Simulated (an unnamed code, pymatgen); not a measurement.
**Mn4Pb: diffraction from a script**

Aim: the powder lines of Mn4Pb, from the structure by a short script. The structure is made up (other elements in a known structure type) and was relaxed with DFT (PBE) in that symmetry; it need not be stable.

Library: pymatgen 2026.9.24; kinematic powder X-ray diffraction, neutral independent atoms without anomalous dispersion, Lorentz-polarisation factor of an unpolarised beam without monochromator. For the neutron runs: kinematic powder neutron diffraction, constant wavelength, bound coherent scattering lengths of natural elements, Lorentz factor 1/(sin² θ cos θ), nuclear scattering alone.

## Run 1: Cu Kα1 X-rays, λ = 1.54056 Å

File sample.cif:

```cif
data_sample
_cell_length_a 3.89818
_cell_length_b 3.89818
_cell_length_c 9.80386
_cell_angle_alpha 90.0000
_cell_angle_beta 90.0000
_cell_angle_gamma 90.0000
_space_group_name_H-M_alt 'I4/mmm'
_space_group_IT_number 139
loop_
_space_group_symop_operation_xyz
  'x,y,z'
  '-x,-y,-z'
  '-y,x,z'
  'y,-x,-z'
  '-x,-y,z'
  'x,y,-z'
  'y,-x,z'
  '-y,x,-z'
  'x,-y,-z'
  '-x,y,z'
  '-y,-x,-z'
  'y,x,z'
  '-x,y,-z'
  'x,-y,z'
  'y,x,-z'
  '-y,-x,z'
  'x+1/2,y+1/2,z+1/2'
  '-x+1/2,-y+1/2,-z+1/2'
  '-y+1/2,x+1/2,z+1/2'
  'y+1/2,-x+1/2,-z+1/2'
  '-x+1/2,-y+1/2,z+1/2'
  'x+1/2,y+1/2,-z+1/2'
  'y+1/2,-x+1/2,z+1/2'
  '-y+1/2,x+1/2,-z+1/2'
  'x+1/2,-y+1/2,-z+1/2'
  '-x+1/2,y+1/2,z+1/2'
  '-y+1/2,-x+1/2,-z+1/2'
  'y+1/2,x+1/2,z+1/2'
  '-x+1/2,y+1/2,-z+1/2'
  'x+1/2,-y+1/2,z+1/2'
  'y+1/2,x+1/2,-z+1/2'
  '-y+1/2,-x+1/2,z+1/2'
loop_
_atom_site_label
_atom_site_type_symbol
_atom_site_fract_x
_atom_site_fract_y
_atom_site_fract_z
_atom_site_occupancy
  Pb1 Pb 0.000000 0.000000 0.000000 1
  Mn1 Mn 0.500000 0.000000 0.250000 1
  Mn2 Mn 0.000000 0.000000 0.38187 1
```

Contents of run.py:

```python
from pymatgen.analysis.diffraction.xrd import XRDCalculator
from pymatgen.core import Structure

s = Structure.from_file("sample.cif")
print(s.composition.formula, "|", len(s), "sites | density %.3f g/cm^3" % s.density)
calc = XRDCalculator(wavelength="CuKa1", debye_waller_factors={"Pb": 0.82, "Mn": 1.71})
pat = calc.get_pattern(s, two_theta_range=(10, 75))
rows = sorted(zip(pat.y, pat.x, pat.d_hkls, pat.hkls), key=lambda r: -r[0])[:25]
print("the strongest lines\n     I   2theta       d  hkl")
for i, tt, d, hkls in rows:
    print("%6.1f %8.3f %7.4f  " % (i, tt, d) + " ".join("(" + " ".join(map(str, h["hkl"])) + ")x%d" % h["multiplicity"] for h in hkls))
```

```console
$ python run.py
```

```text
Mn8 Pb2 | 10 sites | density 9.518 g/cm^3
the strongest lines
     I   2theta       d  hkl
 100.0   37.398  2.4026  (1 1 2)x8
  80.1   35.827  2.5043  (1 0 3)x8
  42.4   46.557  1.9491  (2 0 0)x4
  42.4   24.555  3.6223  (1 0 1)x8
  31.0   60.104  1.5381  (2 1 3)x16
  30.0   32.455  2.7564  (1 1 0)x4
  29.5   52.175  1.7517  (1 0 5)x8
  19.1   72.489  1.3028  (2 1 5)x16
  14.1   18.082  4.9019  (0 0 2)x2
  12.1   66.462  1.4056  (1 1 6)x8
  11.7   53.331  1.7164  (2 1 1)x16
  11.2   67.959  1.3782  (2 2 0)x4
  10.9   36.634  2.4510  (0 0 4)x2
   9.3   60.653  1.5255  (2 0 4)x8
   5.2   50.339  1.8112  (2 0 2)x8
   3.5   71.522  1.3181  (1 0 7)x8
   2.4   73.451  1.2881  (3 0 1)x8
   2.1   70.981  1.3268  (2 2 2)x8
   0.5   56.252  1.6340  (0 0 6)x2
   0.0   49.738  1.8316  (1 1 4)x8
```

It took 1.1 s on 4 threads of Intel(R) Xeon(R) 6975P-C (Granite Rapids), on a shared host, peak memory 0.17 GiB.

20 lines are printed; the strongest is 112 at 37.40° (d = 2.403 Å).

## Run 2: neutrons of λ = 2.41 Å

run.py:

```python
from pymatgen.analysis.diffraction.neutron import NDCalculator
from pymatgen.io.cif import CifParser

s = CifParser("sample.cif", occupancy_tolerance=1.01).parse_structures(primitive=False)[0]
print(s.composition.formula, "|", len(s), "sites | density %.3f g/cm^3" % s.density)
calc = NDCalculator(wavelength=2.41, debye_waller_factors={"Pb": 0.99, "Mn": 1.26})
pat = calc.get_pattern(s, two_theta_range=(0, 90))
from math import pi
print("  2theta        Q        d        I  hkl")
for tt, d, i, hkls in zip(pat.x, pat.d_hkls, pat.y, pat.hkls):
    if i >= 0.5:
        print(f"{tt:8.3f} {2 * pi / d:8.4f} {d:8.4f} {i:8.2f}  " + " ".join("(" + " ".join(map(str, h["hkl"])) + ")x%d" % h["multiplicity"] for h in hkls))
```

```console
$ python run.py
```

```text
Mn8 Pb2 | 10 sites | density 9.518 g/cm^3
  2theta        Q        d        I  hkl
  28.461   1.2818   4.9019    53.76  (0 0 2)x2
  38.860   1.7346   3.6223   100.00  (1 0 1)x8
  51.846   2.2795   2.7564    11.81  (1 1 0)x4
  57.523   2.5089   2.5043     5.36  (1 0 3)x8
  58.897   2.5636   2.4510     4.63  (0 0 4)x2
  76.375   3.2237   1.9491     1.97  (2 0 0)x4
  82.279   3.4304   1.8316    74.18  (1 1 4)x8
  83.413   3.4691   1.8112    32.97  (2 0 2)x8
  86.931   3.5870   1.7517     1.29  (1 0 5)x8
  89.184   3.6607   1.7164    51.53  (2 1 1)x16
```

Run time: 1 s on 4 threads of Intel(R) Xeon(R) 6975P-C (Granite Rapids), with other jobs on the host, peak memory 0.17 GiB.

10 lines are printed; the strongest is 101 at 38.86° (d = 3.622 Å).

**Reading.** The cell of run 1 is tetragonal, I4/mmm. All indices obey h+k+l=2n, so the lattice is body-centred (I). The space group sets no further condition on zones or rows. Absences alone leave I4, I-4, I4/m, I422, I4mm, I-4m2, I-42m and I4/mmm; intensities must choose among them.

[Logs are printed without paths, hosts, clocks, repeated set-up lines and the standing remarks that a program may print on its own settings, such as how far it seeks lower states.]

[A formula made up here can match a known compound.]
